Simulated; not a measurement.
# Photoemission of amorphous SiO, part 7 of 8

Aim: make a small model of amorphous SiO and see how disorder spreads its core levels and valence spectrum.

DFT, PBE, plane-wave PAW, scalar-relativistic; PAW set soft_1.

So far. Step 5 (Dynamics at 300 K): Beyond half the shortest lattice vector, 4.2 Å, g(r) counts periodic images.

### Step 7. Valence states (continued)

Electrostatic potential energy in the ab plane at fractional z = 0.111, with atoms of Si and O within 0.2 Å of it. With pseudopotentials it is smooth inside the atoms' cores, unlike the true potential.

Ten even steps from '_' (-34 eV) to '@' (9 eV), each cell a mean:
```
%%@@@@@@@@@@@@@@@@@@@@@@@@@@@@@@@@@@@@##++==++##
@@@@@@@@@@@@@@@@@@@@@@@@@@@@@@@@@@@@@@%%##****%%
@@@@@@@@@@@@@@@@@@@@@@@@@@@@@@@@@@@@@@%%++..::##
@@@@@@@@@@@@@@@@@@@@@@@@@@@@@@@@@@@@@@%%::____--
%%%%@@%%####%%%%####%%%%@@@@@@@@@@@@@@%%::____--
==++##==__..++**--::==##%%@@@@@@@@@@@@@@**--::==
__..==..____::::..::..++%%%%%%@@@@@@@@@@@@##==__
==__----__..==..::++..--##%%@@%%%%@@@@@@%%##::..
::__==##**####::..::__==%%%%%%**==++@@@@@@##::__
..::**%%@@@@%%**--::==##%%%%%%::__..##@@@@%%++::
**##%%@@@@@@@@%%**::--##%%%%##::__..##@@@@@@%%##
%%%%@@@@@@@@@@%%::____==**++======**@@@@@@@@@@%%
@@@@@@@@@@@@@@%%::____::--......++%%@@@@@@@@@@@@
@@@@@@@@@@@@@@@@**....==..::==__==%%@@@@@@@@@@@@
@@@@@@@@@@@@@@@@@@%%%%##::..::__==%%@@@@@@@@@@@@
@@@@@@@@%%%%@@@@@@@@@@%%++::..--##%%@@@@@@@@@@@@
@@@@%%##**++##%%@@@@@@%%%%##**##%%@@@@@@@@@@@@@@
@@@@##==....--##%%@@@@@@@@%%%%%%@@@@@@@@@@@@@@@@
@@%%**..::==..++%%@@@@@@@@@@@@@@@@@@@@@@@@@@@@@@
++==++..--++..==%%@@@@@@@@@@@@@@@@@@@@@@@@@@@@%%
____::--....::**@@@@@@@@@@@@@@@@@@%%%%@@@@@@%%==
____::**++++**%%@@@@@@@@@@@@@@@@##++##%%%%%%##::
....++%%%%%%%%@@@@@@@@@@@@@@@@@@%%**##%%##****++
##%%@@@@@@@@@@@@@@@@@@@@@@@@@@@@@@%%%%##++--==**
```
Columns run along a (8.5 Å; values clipped at the 3rd and 97th percentile), rows up along b (8.5 Å). Atoms in or near the plane, at fractional coordinates: Si at (0.58, 0.41), Si at (0.38, 0.68), Si at (0.21, 0.19), Si at (0.00, 0.66), O at (0.90, 0.82), O at (0.03, 0.10), O at (0.19, 0.72), O at (0.40, 0.48).

Valence density in the ab plane at fractional z = 0.111, with atoms of Si and O within 0.2 Å of it. It is the smooth field of the valence electrons, not physical close to the nuclei.

Ten steps, logarithmic in the rise over the least value, from '0' (0.0 e/Å³) to '9' (6.9 e/Å³), each cell a mean:
```
321100000000000122223333
210000000000000001134554
310010000000000000146875
421222211111100000258997
423455432222211001248997
434788643333221111136776
335899753334322222123454
235788653233323444212333
334565543333224676421233
433333334554335798531234
432111246775335788521234
321000247997434666421123
210000258997533444210112
100000146886432332100001
000011123444333332100000
000122212222334432100000
001233321111233332100000
122333332101122221100000
333323332100011221100012
665433343100001223221124
997533432100001245432247
997533332100001356643347
886422211000001356543346
554211100000001244433234
```
Columns run along a (8.5 Å), rows up along b (8.5 Å). Atoms in or near the plane, at fractional coordinates: Si at (0.58, 0.41), Si at (0.38, 0.68), Si at (0.21, 0.19), Si at (0.00, 0.66), O at (0.90, 0.82), O at (0.03, 0.10), O at (0.19, 0.72), O at (0.40, 0.48).

Recipe: projected DOS times atomic cross section and asymmetry factor (linear light, 54.7° from the polarisation), occupied states only, Fermi edge at 300 K, a Lorentzian width of 0.1 eV growing by 0 eV per eV of binding energy, and a resolution of 0.1 eV. Curves are cut 10 eV under the photon energy, above any shell that the free atom's threshold puts out of reach, or at the lower edge of the window: 11.2 eV at 21.2 eV, 23.8 eV at 60 eV, 23.8 eV at 150 eV, 23.8 eV at 1486.7 eV and 23.8 eV at 9251.7 eV. Matrix elements of the solid and inelastic losses aren't modelled, nor non-dipole terms, which matter above 3 keV.

Share of each shell in the spectrum's area (%), by photon energy:

| shell | 21.2 eV | 60 eV | 150 eV | 1486.7 eV | 9251.7 eV |
| --- | --- | --- | --- | --- | --- |
| O 2s | 0.0 | 11.8 | 28.2 | 58.3 | 56.8 |
| O 2p | 97.4 | 80.5 | 58.5 | 12.2 | 2.0 |
| Si 3s | 0.8 | 2.9 | 5.3 | 22.8 | 39.1 |
| Si 3p | 1.8 | 4.8 | 8.0 | 6.7 | 2.1 |

Cross sections used, in Mb an electron:

| shell | 21.2 eV | 60 eV | 150 eV | 1486.7 eV | 9251.7 eV |
| --- | --- | --- | --- | --- | --- |
| O 2s | - | 0.41 | 0.15 | 9.4e-4 | 4.8e-6 |
| O 2p | 2.7 | 0.89 | 0.098 | 6.3e-5 | 5.3e-8 |
| Si 3s | 0.13 | 0.15 | 0.041 | 5.3e-4 | 4.8e-6 |
| Si 3p | 0.15 | 0.13 | 0.034 | 8.8e-5 | 1.4e-7 |

The largest force component on a free atom is 0.041 eV/Å, a little over the usual target of 0.03 eV/Å.

### Step 8. Z+1 stand-in on atom 1

System of this step: Si17PO18. The cell holds 36 atoms: 1 P, 17 Si and 18 O. Its edges and angles: a = 8.494 Å, b = 8.494 Å, c = 8.494 Å, α = 90.0°, β = 90.0°, γ = 90.0°.

An atom with a screened core hole acts much like the next element, so total energies with that element on different sites give core-level shifts.

Contents of input.yaml:

```yaml
crystal:
  lattice:
    - [8.4942445963, 0.0, 0.0]
    - [0.0, 8.4942445963, 0.0]
    - [0.0, 0.0, 8.4942445963]
  atoms:
    - { symbol: P, position: [0.8322231138, 0.6126695241, 0.7635908826] }
    - { symbol: Si, position: [-0.0956883886, 0.525255929, 0.4195149888] }
    - { symbol: Si, position: [0.5839277962, 0.4149876528, 1.1329249309] }
    - { symbol: Si, position: [0.4555385272, 1.2121766675, 0.6315562039] }
    - { symbol: Si, position: [0.3750773054, 0.6757722391, 1.1240061242] }
    - { symbol: Si, position: [0.3029394857, 0.6770659345, 0.6143277576] }
    - { symbol: Si, position: [0.5595957678, 0.8800531349, 0.5803658687] }
    - { symbol: Si, position: [0.4697826155, 0.6928086357, 0.3913014936] }
    - { symbol: Si, position: [-0.1051175899, -0.0059975666, 1.0193122581] }
    - { symbol: Si, position: [-0.1699107773, 0.9717692641, 0.6531744312] }
    - { symbol: Si, position: [0.2054071445, 0.1935340548, 1.0997097082] }
    - { symbol: Si, position: [0.610221323, 0.7113282752, -0.0514876946] }
    - { symbol: Si, position: [0.1597182917, 0.354700609, 0.7574107822] }
    - { symbol: Si, position: [0.6287091284, 0.4671055407, 0.4043799399] }
    - { symbol: Si, position: [0.004021829, 0.6630897122, 1.0883157004] }
    - { symbol: Si, position: [0.8781546061, 0.3215960021, 0.7233548955] }
    - { symbol: Si, position: [0.6772372571, 1.239074536, 0.9314123414] }
    - { symbol: Si, position: [-0.0430405189, 0.7576536855, 0.5519975408] }
    - { symbol: O, position: [-0.2790147628, 0.0766593321, 1.037309369] }
    - { symbol: O, position: [0.2450618715, 0.5292605456, 0.7247794333] }
    - { symbol: O, position: [0.8979420567, -0.1755281813, 0.1113236746] }
    - { symbol: O, position: [0.5504994628, 1.353433964, 0.5431255594] }
    - { symbol: O, position: [0.199147918, 0.3011273378, 0.9385284953] }
    - { symbol: O, position: [0.442744198, 0.7806664975, 0.7164305337] }
    - { symbol: O, position: [0.5305399521, 1.1921506726, 0.8096211656] }
    - { symbol: O, position: [0.919082045, 0.9687282984, 0.8301319832] }
    - { symbol: O, position: [1.0315217268, 0.1026293984, 0.0965586629] }
    - { symbol: O, position: [0.2655810561, 0.2397850602, 0.6413695361] }
    - { symbol: O, position: [0.8396918362, 0.1628106567, 0.6045193429] }
    - { symbol: O, position: [-0.3165939515, 0.5765661034, 1.072104266] }
    - { symbol: O, position: [0.1905328125, 0.7185298569, 0.088415136] }
    - { symbol: O, position: [0.4748828368, 1.0486727017, 0.5337425275] }
    - { symbol: O, position: [0.1495373073, 0.7885629118, 0.5813615211] }
    - { symbol: O, position: [-0.0356442913, 0.5930478413, 0.9126508607] }
    - { symbol: O, position: [-0.0253378193, 0.5366213363, 0.2301644018] }
    - { symbol: O, position: [0.3986379999, 0.4806542163, 0.1040020162] }
kpoints:
  mp_grid: { grid: [2, 2, 2] }
scf:
  occupations: { method: fermi_dirac, width: 0.03 }
  n_extra_bands: 28
hamiltonian:
  xc: pbe
  pseudopotentials: { kind: paw, paw: { folder: soft_1 } }
output:
  forces: true
  stress: true
```

On the command line:

```sh
$ dft run input.yaml --threads 8 --pin off --max-ram 23552MiB --backend cpu --events-out ev --progress --plain --runs-dir out
```

Numbers of over 12 decimals in the logs are rounded to 6 here.

The log of the run:

```text
[...]
Crystal: 36 atoms, lattice volume = 612.878 Å³
Basis set: ecut = 420 eV, 11981 PW (Γ), exchange–correlation on 120×120×120 points (8 copies of the dense FFT grid, shifted against one another)
Bands: 119, of which v1, the nominal top of the filled ones, is band 91 counted from 1 (90 counted from 0)
Symmetry: 1 space group operations
[...]
k-points: 8
[...]
SCF iter   1: F=—  HF=-21805.462334 eV  |F-HF|=—  |Δ(HF+E_count)|=         —  Δρ=7.15e-2  dr2=4.85e1  ethr=3.10e-3  ⟨swp⟩=8.4  Hψ=5132  notcnv=0  defer=75
[...]
SCF iter  26: F=-21792.859473 eV  HF=-21792.859473 eV  |F-HF|=5.42e-8  |Δ(HF+E_count)|=   2.71e-8  Δρ=2.34e-6  dr2=7.92e-8  ethr=5.52e-11  ⟨swp⟩=3.0  Hψ=3265  notcnv=0
SCF 1 converged in 26 iterations: F = -21792.859473 eV  dr2 = 7.92e-8
[...]
SCF converged after 26 iterations
Free energy (F): -21792.859473 eV
[...]
Internal energy: -21792.832890 eV  (E = F + TS)
E sigma→0 (E₀):  -21792.846182 eV
Entropy (-TS):   -0.026583 eV (-0.738 meV/atom)
Fermi energy:    4.744575 eV
[...]
--- Forces (eV/Å), atoms counted from 1 ---
  atom   1  P     -0.12245852    -0.37606902     0.27600911
  atom   2  Si     0.29637728    -0.54913991    -0.07456686
  atom   3  Si    -0.11184625     0.17443191    -0.08996136
  atom   4  Si    -0.04365830    -0.02972076     0.04693790
  atom   5  Si     0.17622502    -0.02639224    -0.22766959
  atom   6  Si     0.24416322    -0.14415904    -0.03727122
  atom   7  Si    -0.13625920    -0.06777350     0.07163627
  atom   8  Si    -0.07320450    -0.05251357     0.08561614
  atom   9  Si    -0.20163824    -0.15187611     0.04044407
  atom  10  Si    -0.23658256     0.25538946     0.40967261
  atom  11  Si     0.05093718     0.00340333     0.04513281
  atom  12  Si     0.16539140     1.07410794     0.25678881
  atom  13  Si     0.04649749     0.02496983    -0.11464995
  atom  14  Si    -0.07537499     0.09754560    -0.06261019
  atom  15  Si    -0.01377336     0.42628588     0.47013377
  atom  16  Si     0.47253967     0.19193084    -0.14041531
  atom  17  Si    -0.23393779    -0.07926936     0.09193958
  atom  18  Si     0.47207447    -0.37466095     0.28074395
  atom  19  O      0.14066729     0.31533833    -0.11716581
  atom  20  O     -0.07004404     0.02146207     0.04893410
  atom  21  O      0.13496562    -0.05043988     0.05575307
  atom  22  O      0.06299879    -0.00248301     0.06953598
  atom  23  O     -0.06053445     0.00845694    -0.04956342
  atom  24  O      0.10048521     0.03676028    -0.03763662
  atom  25  O      0.02750364     0.01106590    -0.00937655
  atom  26  O      0.05591979     0.01500499    -0.18305929
  atom  27  O      0.00301118    -0.00282121    -0.03044268
  atom  28  O      0.03460410    -0.01301915     0.00765607
  atom  29  O     -0.00940082    -0.12995649    -0.04457762
  atom  30  O      0.06666096    -0.12007491    -0.08507851
  atom  31  O     -0.43788752    -0.10514676    -0.02121050
  atom  32  O      0.04255224     0.01303873     0.00027917
  atom  33  O     -0.44213400     0.08263000    -0.00521509
  atom  34  O     -0.30325175    -0.19206302    -0.98649847
  atom  35  O     -0.04860532     0.12213127    -0.11250479
  atom  36  O      0.02720700    -0.40635687     0.17232600
  max |Σ_I F_I| component: 1.90e-4 eV/Å
--- Stress (GPa, compression-positive) ---
       -0.671262      -2.087890       0.036912
       -2.087894       0.905652       1.296962
        0.036913       1.296959      -1.187290
  P = ⅓ Tr σ = -0.3176 GPa (-3.176 kbar)
```

Run time: 11 s. Hardware: 8 threads of Arm Neoverse V2, shared host; peak memory 2.7 GiB; 75 s of CPU time.

This run has no spin polarisation although its electron count is odd.

Numbers from this step:

```
free energy             : -21792.8595 eV
energy at zero smearing : -21792.8462 eV
smearing term TS        : 0.02658 eV
Fermi energy            : 4.745 eV
pressure                : -0.3176 GPa
```

The largest force, 1.12 eV/Å, shows that the atoms would still move at this level, mesh and basis.

### Step 9. Z+1 stand-in on atom 2

System of this step: Si17PO18. The cell holds 36 atoms: 17 Si, 1 P and 18 O. Cell: a = 8.494 Å, b = 8.494 Å, c = 8.494 Å, α = 90.0°, β = 90.0°, γ = 90.0°.

The same swap on atom 2.

input.yaml, as its differences from that of step 8:

```diff
@@ -6,4 +6,4 @@
   atoms:
-    - { symbol: P, position: [0.8322231138, 0.6126695241, 0.7635908826] }
-    - { symbol: Si, position: [-0.0956883886, 0.525255929, 0.4195149888] }
+    - { symbol: Si, position: [0.8322231138, 0.6126695241, 0.7635908826] }
+    - { symbol: P, position: [-0.0956883886, 0.525255929, 0.4195149888] }
     - { symbol: Si, position: [0.5839277962, 0.4149876528, 1.1329249309] }
```

The log of the run:

```text
[...]
Crystal: 36 atoms, lattice volume = 612.878 Å³
Basis set: ecut = 420 eV, 11981 PW (Γ), exchange–correlation on 120×120×120 points (8 copies of the dense FFT grid, shifted against one another)
Bands: 119, of which v1, the nominal top of the filled ones, is band 91 counted from 1 (90 counted from 0)
Symmetry: 1 space group operations
[...]
k-points: 8
[...]
atom  33  O     -0.50073571    -0.08338999    -0.26900084
  atom  34  O      0.18459285    -0.08102080     0.03406415
  atom  35  O     -0.33988089    -0.10753952     0.41341768
  atom  36  O      0.05507505    -0.46530984     0.41810361
  max |Σ_I F_I| component: 8.31e-5 eV/Å
--- Stress (GPa, compression-positive) ---
       -1.299564      -2.294774       0.218404
       -2.294778       0.655618       0.416963
        0.218405       0.416960      -1.277084
  P = ⅓ Tr σ = -0.6403 GPa (-6.403 kbar)
[key lines of the parts left out:]
SCF converged after 30 iterations
Free energy (F): -21793.199839 eV
Fermi energy:    4.984656 eV
```

It took 11 s on 8 threads; peak memory 2.7 GiB.

This step gave:

```
free energy             : -21793.1998 eV
energy at zero smearing : -21793.1842 eV
smearing term TS        : 0.03124 eV
Fermi energy            : 4.985 eV
pressure                : -0.6403 GPa
```

The run ends at a pressure of -0.64 GPa, with forces up to 0.87 eV/Å.

### Step 10. Z+1 stand-in on atom 3

System of this step: Si17PO18. The cell holds 36 atoms: 17 Si, 1 P and 18 O. Cell: a = 8.494 Å, b = 8.494 Å, c = 8.494 Å, α = 90.0°, β = 90.0°, γ = 90.0°.

The same swap on atom 3.

input.yaml, as its differences from that of step 9:

```diff
@@ -7,4 +7,4 @@
     - { symbol: Si, position: [0.8322231138, 0.6126695241, 0.7635908826] }
-    - { symbol: P, position: [-0.0956883886, 0.525255929, 0.4195149888] }
-    - { symbol: Si, position: [0.5839277962, 0.4149876528, 1.1329249309] }
+    - { symbol: Si, position: [-0.0956883886, 0.525255929, 0.4195149888] }
+    - { symbol: P, position: [0.5839277962, 0.4149876528, 1.1329249309] }
     - { symbol: Si, position: [0.4555385272, 1.2121766675, 0.6315562039] }
```

The log of the run:

```text
[...]
Crystal: 36 atoms, lattice volume = 612.878 Å³
Basis set: ecut = 420 eV, 11981 PW (Γ), exchange–correlation on 120×120×120 points (8 copies of the dense FFT grid, shifted against one another)
Bands: 119, of which v1, the nominal top of the filled ones, is band 91 counted from 1 (90 counted from 0)
Symmetry: 1 space group operations
[...]
k-points: 8
[...]
atom  33  O     -0.00978394    -0.02864409    -0.07678180
  atom  34  O      0.08183627    -0.01841114     0.13278564
  atom  35  O     -0.02255666     0.05819068    -0.20056242
  atom  36  O      1.48827879    -1.71782434     0.27680484
  max |Σ_I F_I| component: 2.06e-4 eV/Å
--- Stress (GPa, compression-positive) ---
       -1.226423      -1.954348       0.488127
       -1.954353       0.540021       0.616678
        0.488129       0.616674      -1.254787
  P = ⅓ Tr σ = -0.6471 GPa (-6.471 kbar)
[key lines of the parts left out:]
SCF converged after 18 iterations
Free energy (F): -21791.841258 eV
Fermi energy:    5.031423 eV
```

The job ended after 7.6 s (8 threads; peak memory 2.7 GiB; 57 s of CPU time).

This step gave:

* free energy: -21791.8413 eV
* energy at zero smearing: -21791.8298 eV
* smearing term TS: 0.02288 eV
* Fermi energy: 5.031 eV
* pressure: -0.6471 GPa

The run ends at a pressure of -0.65 GPa, with forces up to 2.7 eV/Å.

### Step 11. Z+1 stand-in on atom 19

System of this step: Si18O17F. The cell holds 36 atoms: 18 Si, 1 F and 17 O. Cell: a = 8.494 Å, b = 8.494 Å, c = 8.494 Å, α = 90.0°, β = 90.0°, γ = 90.0°.

The same swap on atom 19.

input.yaml, as its differences from that of step 10:

```diff
@@ -8,3 +8,3 @@
     - { symbol: Si, position: [-0.0956883886, 0.525255929, 0.4195149888] }
-    - { symbol: P, position: [0.5839277962, 0.4149876528, 1.1329249309] }
+    - { symbol: Si, position: [0.5839277962, 0.4149876528, 1.1329249309] }
     - { symbol: Si, position: [0.4555385272, 1.2121766675, 0.6315562039] }
@@ -24,3 +24,3 @@
     - { symbol: Si, position: [-0.0430405189, 0.7576536855, 0.5519975408] }
-    - { symbol: O, position: [-0.2790147628, 0.0766593321, 1.037309369] }
+    - { symbol: F, position: [-0.2790147628, 0.0766593321, 1.037309369] }
     - { symbol: O, position: [0.2450618715, 0.5292605456, 0.7247794333] }
```

The log of the run:

```text
[...]
Crystal: 36 atoms, lattice volume = 612.878 Å³
Basis set: ecut = 420 eV, 11981 PW (Γ), exchange–correlation on 120×120×120 points (8 copies of the dense FFT grid, shifted against one another)
Bands: 119, of which v1, the nominal top of the filled ones, is band 91 counted from 1 (90 counted from 0)
Symmetry: 1 space group operations
[...]
k-points: 8
[...]
atom  33  O     -0.06167656     0.06733457     0.01628396
  atom  34  O      0.16028067     0.09862040     0.17676467
  atom  35  O     -0.00121156     0.13937816    -0.28013011
  atom  36  O      0.11049485    -0.75596392     0.16353283
  max |Σ_I F_I| component: 1.56e-4 eV/Å
--- Stress (GPa, compression-positive) ---
        0.020041      -2.609265       0.707440
       -2.609267       1.684021       0.144054
        0.707439       0.144053      -0.502932
  P = ⅓ Tr σ = 0.4004 GPa (4.004 kbar)
[key lines of the parts left out:]
SCF converged after 16 iterations
Free energy (F): -21912.005833 eV
Fermi energy:    5.083134 eV
```

It took 7.3 s on 8 threads; peak memory 2.7 GiB.

Numbers from this step:

| Property | Result |
| --- | --- |
| free energy | -21912.0058 eV |
| energy at zero smearing | -21911.9982 eV |
| smearing term TS | 0.01532 eV |
| Fermi energy | 5.083 eV |
| pressure | 0.4004 GPa |

The run ends at a pressure of 0.40 GPa, with forces up to 4.6 eV/Å.

### Step 12. Z+1 stand-in on atom 20

System of this step: Si18O17F. The cell holds 36 atoms: 18 Si, 17 O and 1 F. Cell: a = 8.494 Å, b = 8.494 Å, c = 8.494 Å, α = 90.0°, β = 90.0°, γ = 90.0°.

The same swap on atom 20.

input.yaml, as its differences from that of step 11:

```diff
@@ -24,4 +24,4 @@
     - { symbol: Si, position: [-0.0430405189, 0.7576536855, 0.5519975408] }
-    - { symbol: F, position: [-0.2790147628, 0.0766593321, 1.037309369] }
-    - { symbol: O, position: [0.2450618715, 0.5292605456, 0.7247794333] }
+    - { symbol: O, position: [-0.2790147628, 0.0766593321, 1.037309369] }
+    - { symbol: F, position: [0.2450618715, 0.5292605456, 0.7247794333] }
     - { symbol: O, position: [0.8979420567, -0.1755281813, 0.1113236746] }
```

The log of the run:

```text
[...]
Crystal: 36 atoms, lattice volume = 612.878 Å³
Basis set: ecut = 420 eV, 11981 PW (Γ), exchange–correlation on 120×120×120 points (8 copies of the dense FFT grid, shifted against one another)
Bands: 119, of which v1, the nominal top of the filled ones, is band 91 counted from 1 (90 counted from 0)
Symmetry: 1 space group operations
[...]
k-points: 8
[...]
atom  33  O      0.80173684    -0.64103641     0.74419408
  atom  34  O      0.55894665    -0.08903190    -0.05871514
  atom  35  O      0.00826586     0.11256342    -0.28588908
  atom  36  O     -0.18007551    -0.42843267     0.19488436
  max |Σ_I F_I| component: 8.71e-5 eV/Å
--- Stress (GPa, compression-positive) ---
        0.315346      -0.955384       0.141846
       -0.955388       2.249408      -0.070515
        0.141847      -0.070517      -0.075146
  P = ⅓ Tr σ = 0.8299 GPa (8.299 kbar)
[key lines of the parts left out:]
SCF converged after 21 iterations
Free energy (F): -21911.895221 eV
Fermi energy:    5.211119 eV
```

Wall time 9.2 s (8 threads); peak memory 2.7 GiB; 67 s of CPU time.

This step gave:

| Quantity | Value |
| --- | --- |
| free energy | -21911.8952 eV |
| energy at zero smearing | -21911.8824 eV |
| smearing term TS | 0.02564 eV |
| Fermi energy | 5.211 eV |
| pressure | 0.8299 GPa |

The run ends at a pressure of 0.83 GPa, with forces up to 5.2 eV/Å.

(Continued in part 8 of 8.)

[Logs are printed without paths, hosts, clocks, repeated set-up lines and the standing remarks that a program may print on its own settings, such as how far it seeks lower states.]

[Hosts, paths, dates, database ids (printed as entryN), source tags and the programs' standing remarks are cut or masked in the printed files.]

[Maps of the electrostatic potential energy from the program leave out the sawtooth potential of an applied field or a dipole correction, so their vacuum need not be flat; work functions include it.]
